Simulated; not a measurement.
## The 1T-PbI2 monolayer between two gates

Aim: charge, voltage and capacitance of the 1T-PbI2 monolayer in a field-effect set-up.

Program: an electronic-structure code. Level of theory: plane-wave DFT, PBEsol-D3(BJ), built-in PAW. Results are calculated unless marked as measured.

**1. The starting structure**

The cell holds 3 atoms: 2 I and 1 Pb. Its edges and angles: a = 4.660 Å, b = 4.660 Å, c = 34.589 Å, α = 90.0°, β = 90.0°, γ = 120.0°. Vacuum lies along c.

**2. Relaxing the slab**

The starting cell is a guess, so the in-plane lattice and the atoms are relaxed first, with the slab cut off from its images along the normal.

input.yaml reads:

```yaml
crystal:
  lattice:
    - [4.66, 0.0, 0.0]
    - [-2.33, 4.0356783816, 0.0]
    - [0.0, 0.0, 34.5888543835]
  atoms:
    - { symbol: I, position: [0.6666666667, 0.3333333333, 0.4741411733] }
    - { symbol: Pb, position: [0.0, 0.0, 0.5] }
    - { symbol: I, position: [0.3333333333, 0.6666666667, 0.5258588267] }
  periodic: [true, true, false]
kpoints:
  mp_grid: { grid: [12, 12, 1] }
hamiltonian:
  xc: pbesol
  dispersion: d3bj
scf:
  occupations: { method: fermi_dirac, width: 0.05 }
  convergence: { dr2_threshold: 1.0e-09 }
relax:
  f_tol: 0.004
  max_steps: 90
  cell: {}
output:
  write_potential: true
  write_density: true
  volumetric_format: npy
```

Run with:

```
$ dft run input.yaml --threads 8 --pin off --max-ram 12288MiB --backend cpu --events-out ev --progress --plain --runs-dir out
```

Numbers of over 12 decimals in the logs are rounded to 6 here.

The log of the run:

```text
Warning: relax.cell: scf.convergence.dr2_threshold = 1e-9 eV is looser than the 2.15862920333e-10 eV advised for a relaxation that steers and ends on the stress (1e-10 eV for each atom of the cell: 3, times the square of relax.cell.stress_2d_tol = 0.05 N/m over 11.8 Å (the atoms' height at the walk's start and 5 Å past either face), 4.241e-2 GPa, over a crystal's default 0.05). What an SCF threshold leaves in a stress goes as its square root, and in the free energy as the threshold itself, and one threshold admits the most on a small cell: [figures from the program's tests cut] Set scf.convergence.dr2_threshold to 2.15862920333e-10 eV or tighter. [rest of the remark cut]
Engine: dft, aarch64-unknown-linux-gnu
Pseudopotentials: kind: paw
Pseudopotential: I, paw, valence charge 17, recommended cutoff 420 eV (normal), I.paw
Pseudopotential: Pb, paw, valence charge 14, recommended cutoff 420 eV (normal), Pb.paw
Functional definition: PBEsol
  exchange = pbesol_x
  correlation = pbesol_c
Crystal: 3 atoms, lattice volume = 650.487 Å³
Basis set: ecut = 420 eV, 12721 PW (Γ), exchange–correlation on 64×64×480 points (8 copies of the dense FFT grid, shifted against one another)
Bands: 29, of which v1, the nominal top of the filled ones, is band 24 counted from 1 (23 counted from 0)
Symmetry: 12 space group operations
Space group: P-3m1 (ITA 164), of the structure as read, at distance tolerance 8.7e-5 Å
k-points: 19 of 144
Non-local potential: I, projectors of the file, l = 0: 2, l = 1: 2, l = 2: 2, l = 3: 2
Non-local potential: Pb, projectors of the file, l = 0: 2, l = 1: 2, l = 2: 2, l = 3: 2
PAW form: soft (Blöchl's): semilocal exchange-correlation on the pseudo side does not see the compensation charge
PAW frozen core: I, regenerated for the run's functional, and the local potential with it (the file was generated under x = pbe(κ = 0.804, μ = 0.219515), c = pbe(β = 0.066725))
PAW frozen core: Pb, regenerated for the run's functional, and the local potential with it (the file was generated under x = pbe(κ = 0.804, μ = 0.219515), c = pbe(β = 0.066725))
PAW one-centre angular grid: I, 590 points (default); XC on 64 Gauss nodes
PAW one-centre angular grid: Pb, 590 points (default); XC on 64 Gauss nodes
Initial density: superposition of atomic densities (neutral atoms: chi_scale 0, normalization atom), corrected by the library's trained network
Initial wavefunctions: pseudopotential atomic-orbital guess
Functional: x = pbesol(κ = 0.804, μ = 0.123457), c = pbesol(β = 0.046)
SCF iter   1: F=—  HF=-26618.685353 eV  |F-HF|=—  |Δ(HF+E_count)|=         —  Δρ=1.15e-3  dr2=1.54e-2  ethr=1.77e-3  ⟨swp⟩=18.7  Hψ=4740  notcnv=0
preconditioner: auto → Resta (q_TF=auto, 1.767 Å⁻¹)  ε∞=1.3  [insulator: Δε(μ)=1.528 eV  Ē_g=13.964 eV  σ=0.050 eV  W_gap=1.00  n_scr=72 (ndim 8)  ℏωp=7.7 eV  f_vac=0.826  D(μ)=0.00/eV (n_scr^D=0)  ε∞_Penn≈1.3  vacuum switching on, ρ_ref=1.4e-2 e/Å³]
SCF iter   2: F=—  HF=-26618.685391 eV  |F-HF|=—  |Δ(HF+E_count)|=   3.82e-5  Δρ=5.83e-4  dr2=1.57e-3  ethr=3.20e-5  ⟨swp⟩=4.3  Hψ=1685  notcnv=0  defer=7
SCF iter   3: F=—  HF=-26618.686359 eV  |F-HF|=—  |Δ(HF+E_count)|=   9.68e-4  Δρ=1.76e-4  dr2=2.18e-4  ethr=3.27e-6  ⟨swp⟩=3.5  Hψ=1342  notcnv=0  defer=7
SCF iter   4: F=—  HF=-26618.686828 eV  |F-HF|=—  |Δ(HF+E_count)|=   4.69e-4  Δρ=4.07e-5  dr2=1.01e-5  ethr=4.55e-7  ⟨swp⟩=3.5  Hψ=922  notcnv=0  defer=7
SCF iter   5: F=—  HF=-26618.686890 eV  |F-HF|=—  |Δ(HF+E_count)|=   6.19e-5  Δρ=1.44e-5  dr2=6.75e-7  ethr=2.10e-8  ⟨swp⟩=4.1  Hψ=1478  notcnv=0  defer=7
SCF iter   6: F=—  HF=-26618.686959 eV  |F-HF|=—  |Δ(HF+E_count)|=   6.92e-5  Δρ=3.28e-6  dr2=4.42e-8  ethr=1.41e-9  ⟨swp⟩=2.9  Hψ=1114  notcnv=0  defer=7
SCF iter   7: F=—  HF=-26618.686959 eV  |F-HF|=—  |Δ(HF+E_count)|=   1.41e-7  Δρ=1.20e-6  dr2=1.05e-8  ethr=9.20e-11  ⟨swp⟩=4.4  Hψ=1511  notcnv=0  defer=7
SCF iter   8: F=-26618.686959 eV  HF=-26618.686959 eV  |F-HF|=1.38e-9  |Δ(HF+E_count)|=   2.20e-9  Δρ=2.49e-7  dr2=2.94e-10  ethr=2.08e-12  ⟨swp⟩=12.2  Hψ=4684  notcnv=0
SCF 1 converged in 8 iterations: F = -26618.686959 eV  dr2 = 2.94e-10
  greatest PAW one-centre occupation: 0.999 electrons in one spin orbital (limit 2), on the I atom at site 2 (counted from 0), in its partial waves of l = 2
relax step   1: F+E_penalty+E_count = -26618.68695895 eV  Δ(F+E_penalty+E_count) = +0.000e0 eV  max|allowed force component| = 3.815e0 eV/Å  Δτ_max = 0.0000 Å  P = +15.072 N/m  Ω = 650.487 Å³  fix = [c, alpha, beta]  reactions: c +0.000 N/m  (8 SCF iters, accepted)
Crystal: 3 atoms, lattice volume = 666.217 Å³
Basis set: ecut = 420 eV, 12997 PW (Γ), exchange–correlation on 64×64×480 points (8 copies of the dense FFT grid, shifted against one another)
Initial density: handed on by an earlier stage of this run
Initial wavefunctions: those handed on with the density
iter 1 solved again at ethr=5.96e-5 eV; its pass at ethr=3.10e-3 eV (dr2=2.86e-2 eV) is discarded
SCF iter   1: F=—  HF=-26620.262382 eV  |F-HF|=—  |Δ(HF+E_count)|=         —  Δρ=1.43e-3  dr2=2.94e-2  ethr=5.96e-5  ⟨swp⟩=3.4  Hψ=4489  notcnv=0
preconditioner: auto → Resta (q_TF=auto, 1.760 Å⁻¹)  ε∞=1.3  [insulator: Δε(μ)=1.772 eV  Ē_g=13.688 eV  σ=0.050 eV  W_gap=1.00  n_scr=72 (ndim 8)  ℏωp=7.6 eV  f_vac=0.823  D(μ)=0.00/eV (n_scr^D=0)  ε∞_Penn≈1.3  vacuum switching on, ρ_ref=1.4e-2 e/Å³]
SCF iter   2: F=—  HF=-26620.253737 eV  |F-HF|=—  |Δ(HF+E_count)|=   8.65e-3  Δρ=6.20e-4  dr2=1.61e-3  ethr=5.96e-5  ⟨swp⟩=3.5  Hψ=895  notcnv=0
SCF iter   3: F=—  HF=-26620.253602 eV  |F-HF|=—  |Δ(HF+E_count)|=   1.35e-4  Δρ=2.73e-4  dr2=2.94e-4  ethr=3.36e-6  ⟨swp⟩=3.8  Hψ=1181  notcnv=0
SCF iter   4: F=—  HF=-26620.253636 eV  |F-HF|=—  |Δ(HF+E_count)|=   3.39e-5  Δρ=7.02e-5  dr2=2.63e-5  ethr=6.13e-7  ⟨swp⟩=3.6  Hψ=1279  notcnv=0
SCF iter   5: F=—  HF=-26620.253629 eV  |F-HF|=—  |Δ(HF+E_count)|=   6.95e-6  Δρ=2.48e-5  dr2=2.08e-6  ethr=5.48e-8  ⟨swp⟩=2.6  Hψ=875  notcnv=0
SCF iter   6: F=—  HF=-26620.253694 eV  |F-HF|=—  |Δ(HF+E_count)|=   6.52e-5  Δρ=5.44e-6  dr2=2.34e-7  ethr=4.33e-9  ⟨swp⟩=3.8  Hψ=1357  notcnv=0
SCF iter   7: F=—  HF=-26620.253694 eV  |F-HF|=—  |Δ(HF+E_count)|=   8.45e-8  Δρ=1.11e-6  dr2=6.81e-9  ethr=4.87e-10  ⟨swp⟩=2.7  Hψ=1152  notcnv=0
SCF iter   8: F=-26620.253694 eV  HF=-26620.253694 eV  |F-HF|=2.69e-10  |Δ(HF+E_count)|=   4.19e-9  Δρ=3.53e-7  dr2=6.13e-10  ethr=2.08e-12  ⟨swp⟩=13.4  Hψ=4422  notcnv=0
SCF 2 converged in 8 iterations: F = -26620.253694 eV  dr2 = 6.13e-10
[...]
SCF iter   8: F=-26621.151566 eV  HF=-26621.151566 eV  |F-HF|=5.46e-11  |Δ(HF+E_count)|=   2.64e-9  Δρ=7.43e-8  dr2=2.88e-11  ethr=2.08e-12  ⟨swp⟩=11.0  Hψ=3647  notcnv=0
SCF 3 converged in 8 iterations: F = -26621.151566 eV  dr2 = 2.88e-11
relax step   3: F+E_penalty+E_count = -26621.15156632 eV  Δ(F+E_penalty+E_count) = -8.979e-1 eV  max|allowed force component| = 1.606e0 eV/Å  Δτ_max = 0.1949 Å  P = +3.992 N/m  Ω = 674.422 Å³  energy of the carried Pulay correction = -6.127e-4 eV  fix = [c, alpha, beta]  reactions: c +0.000 N/m  (8 SCF iters, accepted)
[...]
relax step   4: F+E_penalty+E_count = -26621.63484361 eV  Δ(F+E_penalty+E_count) = -4.833e-1 eV  max|allowed force component| = 8.259e-1 eV/Å  Δτ_max = 0.1948 Å  P = +1.172 N/m  Ω = 677.077 Å³  energy of the carried Pulay correction = -6.785e-4 eV  fix = [c, alpha, beta]  reactions: c +0.000 N/m  (8 SCF iters, accepted)
[...]
relax step   5: F+E_penalty+E_count = -26621.83588027 eV  Δ(F+E_penalty+E_count) = -2.010e-1 eV  max|allowed force component| = 2.105e-1 eV/Å  Δτ_max = 0.1998 Å  P = -0.502 N/m  Ω = 666.931 Å³  energy of the carried Pulay correction = -4.249e-4 eV  fix = [c, alpha, beta]  reactions: c -0.000 N/m  (9 SCF iters, accepted)
[...]
relax step   6: F+E_penalty+E_count = -26621.88617117 eV  Δ(F+E_penalty+E_count) = -5.029e-2 eV  max|allowed force component| = 7.049e-2 eV/Å  Δτ_max = 0.1340 Å  P = -0.931 N/m  Ω = 643.530 Å³  energy of the carried Pulay correction = +1.852e-4 eV  fix = [c, alpha, beta]  reactions: c -0.000 N/m  (8 SCF iters, accepted)
[...]
relax step   7: F+E_penalty+E_count = -26621.91160792 eV  Δ(F+E_penalty+E_count) = -2.544e-2 eV  max|allowed force component| = 5.608e-2 eV/Å  Δτ_max = 0.0086 Å  P = -0.370 N/m  Ω = 622.492 Å³  energy of the carried Pulay correction = +7.661e-4 eV  fix = [c, alpha, beta]  reactions: c -0.000 N/m  (7 SCF iters, accepted)
[...]
relax step   8: F+E_penalty+E_count = -26621.92853064 eV  Δ(F+E_penalty+E_count) = -1.692e-2 eV  max|allowed force component| = 1.848e-2 eV/Å  Δτ_max = 0.1008 Å  P = +0.053 N/m  Ω = 584.273 Å³  energy of the carried Pulay correction = +1.910e-3 eV  fix = [c, alpha, beta]  reactions: c +0.000 N/m  (8 SCF iters, accepted)
[...]
relax step   9: F+E_penalty+E_count = -26621.92893140 eV  Δ(F+E_penalty+E_count) = -4.008e-4 eV  max|allowed force component| = 4.939e-4 eV/Å  Δτ_max = 0.0145 Å  P = +0.011 N/m  Ω = 589.028 Å³  energy of the carried Pulay correction = +1.761e-3 eV  fix = [c, alpha, beta]  reactions: c +0.000 N/m  (6 SCF iters, accepted)
Basis set: ecut = 420 eV, 11581 PW (Γ), exchange–correlation on 60×60×480 points (8 copies of the dense FFT grid, shifted against one another)
Initial wavefunctions: pseudopotential atomic-orbital guess (no wavefunctions were taken with the density)
iter 1 solved again at ethr=2.31e-6 eV; its pass at ethr=3.10e-3 eV (dr2=1.11e-3 eV) is discarded
SCF iter   1: F=—  HF=-26621.927488 eV  |F-HF|=—  |Δ(HF+E_count)|=         —  Δρ=4.19e-5  dr2=1.83e-6  ethr=2.31e-6  ⟨swp⟩=4.1  Hψ=5698  notcnv=0
eigensolver tolerance schedule: the retry pair's looser diagonalisation over-reported the residual by 603.73 of it (diagonalisation noise at 0.82 of the residual, at the tolerance the schedule requests for it); recorded, not acted on — ethr = c·dr2/N_el stays at c = 1.0e-1
preconditioner: auto → Resta (q_TF=auto, 1.796 Å⁻¹)  ε∞=1.4  [insulator: Δε(μ)=2.535 eV  Ē_g=13.270 eV  σ=0.050 eV  W_gap=1.00  n_scr=72 (ndim 8)  ℏωp=8.1 eV  f_vac=0.778  D(μ)=0.00/eV (n_scr^D=0)  ε∞_Penn≈1.4  vacuum switching on, ρ_ref=1.3e-2 e/Å³]
SCF iter   2: F=—  HF=-26621.927577 eV  |F-HF|=—  |Δ(HF+E_count)|=   8.85e-5  Δρ=1.99e-5  dr2=3.97e-7  ethr=3.81e-9  ⟨swp⟩=3.9  Hψ=1388  notcnv=0
SCF iter   3: F=—  HF=-26621.927577 eV  |F-HF|=—  |Δ(HF+E_count)|=   4.09e-7  Δρ=5.47e-6  dr2=1.17e-7  ethr=8.27e-10  ⟨swp⟩=3.2  Hψ=1226  notcnv=0
SCF iter   4: F=—  HF=-26621.927577 eV  |F-HF|=—  |Δ(HF+E_count)|=   1.54e-8  Δρ=1.55e-6  dr2=3.05e-8  ethr=2.44e-10  ⟨swp⟩=3.1  Hψ=1140  notcnv=0
SCF iter   5: F=-26621.927577 eV  HF=-26621.927577 eV  |F-HF|=6.33e-10  |Δ(HF+E_count)|=   4.14e-9  Δρ=4.20e-7  dr2=4.18e-10  ethr=2.08e-12  ⟨swp⟩=17.0  Hψ=4977  notcnv=0
SCF 10 converged in 5 iterations: F = -26621.927577 eV  dr2 = 4.18e-10
relax step  10: F+E_penalty+E_count = -26621.92757700 eV  Δ(F+E_penalty+E_count) = +1.354e-3 eV  max|allowed force component| = 4.967e-4 eV/Å  Δτ_max = 0.0000 Å  P = +0.004 N/m  Ω = 589.028 Å³  fix = [c, alpha, beta]  reactions: c +0.000 N/m  stress off target by 3.78e-3 N/m on what of the cell is left free  SCF on the basis re-selected at this cell (its energy is not comparable with the rows above)  (5 SCF iters)
basis re-selected at this cell: Δ(F+E_penalty+E_count) = +1.354e-3 eV, ΔP = -0.007 N/m vs the last step (what re-selecting the basis moved, of the pressure what is left beyond the Pulay correction that the steps carried, after the strain that the cell walked since its last selection, with what the two solves' SCF thresholds leave and, on support functions, any second-order correction that the steps lacked; it is no measure of the basis error at this ecutwfc). The dense FFT grid was sized anew with the basis: this SCF ran on 30×30×240 points, the steps before it on 32×32×240, so part of this shift can come from that change (see relax.cell in the input reference). [rest of the remark cut]
SCF converged after 5 iterations
Free energy (F): -26621.927577 eV
Harris-Foulkes:  -26621.927577 eV  (|F-HF|=6.33e-10)
Internal energy: -26621.927577 eV  (E = F + TS)
E sigma→0 (E₀):  -26621.927577 eV
Fermi energy:    -4.854094 eV
--- Per-component energies (eV) ---
  E_band       = -1409.380897
  E_kinetic    = 665.346877
  E_local      = -87337.329734  (includes V_loc(G=0)·N_el)
  E_nonlocal   = 174.068947
  E_hartree    = 43320.836226
  E_xc         = -473.337933
  E_vxc        = -389.233432  (∫ρ·V_xc dr)
  E_paw        = -19725.610054  (= ΣΔE_a)
  E_vpaw       = -1163.905148  (= ΣTr[D̂ρ^β])
  E_aug_tail   = 0.000026  (compensation charges beyond the density's cutoff)
  E_ewald      = 36753.830356
  E_disp       = -0.618689  (pairwise vdW)
  E_core_change = 0.886401  (= ΣΔE_core)
  E_smearing   = -0.000000  (= −TS)
  E_closure    = -0.000000  (closes the sum)
  Σ components = -26621.927577   (vs F -26621.927577, Δ=0.00e0)
--- Forces (eV/Å), atoms counted from 1 ---
  atom   1  I      0.00000000     0.00000000     0.00049669
  atom   2  Pb     0.00000000     0.00000000     0.00000000
  atom   3  I      0.00000000    -0.00000000    -0.00049669
  max |Σ_I F_I| component: 1.08e-19 eV/Å
--- 2D stress c σ (N/m, compression-positive) ---
        0.003780      -0.000000       0.000000
       -0.000000       0.003780      -0.000000
        0.000000      -0.000000       0.000000
  P = ½ c Tr σ = 0.0038 N/m
--- Band table (eV; the first three rows and the last of 19) ---
  k-point 0: bands = [... 20 lower, -7.0330, -6.7774, -6.7774, -6.5689, -3.6629, -2.6772, -2.6772, -0.5415, ... 1 higher]
  k-point 1: bands = [... 20 lower, -7.1363, -6.9921, -6.7665, -6.3275, -3.4165, -2.7634, -2.6072, -0.3885, ... 1 higher]
  k-point 2: bands = [... 20 lower, -7.3555, -7.3494, -6.7862, -6.2051, -3.1632, -2.5803, -2.4452, -0.2495, ... 1 higher]
  k-point 18: bands = [... 20 lower, -8.7101, -7.3578, -7.3578, -6.4854, -2.4561, -2.4561, -1.6092, 1.0444, ... 1 higher]
--- Relaxed structure (9 steps of the walk, 9 accepted, 1 SCFs on fresh bases) ---
  F+E_penalty+E_count = -26621.92757700 eV   max|allowed force component| = 4.967e-4 eV/Å   (the final SCF, on the basis selected at the relaxed cell)
  cell:  # Å, volume = 589.0276 Å³
    - [4.434395, 0, 0]
    - [-2.217198, 3.840299, 0]
    - [0, 0, 34.5888543835]
  atoms:
    - { symbol: I, position: [0.666667, 0.333333, 0.444833] }
    - { symbol: Pb, position: [0, 0, 0.5] }
    - { symbol: I, position: [0.333333, 0.666667, 0.555167] }
```

Run time: 29 s. Hardware: 8 threads of Arm Neoverse V2, shared host; peak memory 1.5 GiB.

The steps of the relaxation:

| step | energy less that of the first step (eV) | largest force component (eV/Å) | volume (Å³) |
| --- | --- | --- | --- |
| 1 | 0.0000 | 3.8150 | 650.49 |
| 2 | -1.5667 | 2.5641 | 666.22 |
| 3 | -2.4646 | 1.6063 | 674.42 |
| 4 | -2.9479 | 0.8259 | 677.08 |
| 5 | -3.1489 | 0.2105 | 666.93 |
| 6 | -3.1992 | 0.0705 | 643.53 |
| 7 | -3.2246 | 0.0561 | 622.49 |
| 8 | -3.2416 | 0.0185 | 584.27 |
| 9 | -3.2420 | 0.0005 | 589.03 |
| 10* | -3.2406 | 0.0005 | 589.03 |

Relaxation steps marked * repeat the geometry before them on a plane-wave basis chosen anew for their cell, so energy and pressure can jump there.

The run keeps the 12 symmetry operations that it works with, so distortions that break them were not tested.

| cell as run | before | after | change |
| --- | --- | --- | --- |
| a (Å) | 4.660 | 4.434 | -4.8 % |
| b (Å) | 4.660 | 4.434 | -4.8 % |

The atoms that moved most (Å, along periodic axes as changes of fractional coordinates times the final cell, across vacuum about the mean position):

| atom | dx | dy | dz | length |
| --- | --- | --- | --- | --- |
| I3 | 0.000 | 0.000 | 1.014 | 1.014 |
| I1 | 0.000 | 0.000 | -1.014 | 1.014 |

The relaxed structure:

```xyz
3
Lattice="4.4344 0.0000 0.0000 -2.2172 3.8403 0.0000 0.0000 0.0000 34.5889" Properties=species:S:1:pos:R:3
I     2.2172    1.2801   15.3863
Pb    0.0000    0.0000   17.2944
I     0.0000    2.5602   19.2026
```

Numbers from this step:

```yaml
gap_on_the_k_mesh: 2.535 eV
```

The lattice constant a goes from 4.660 to 4.434 Å.

(Continued in part 2 of 4.)

[Logs are printed without paths, hosts, clocks, repeated set-up lines and the standing remarks that a program may print on its own settings, such as how far it seeks lower states.]

[Hosts, paths, dates, database ids (printed as entryN), source tags and the programs' standing remarks are cut or masked in the printed files.]

[Maps of the electrostatic potential energy from the program leave out the sawtooth potential of an applied field or a dipole correction, so their vacuum need not be flat; planar profiles and work functions include it.]
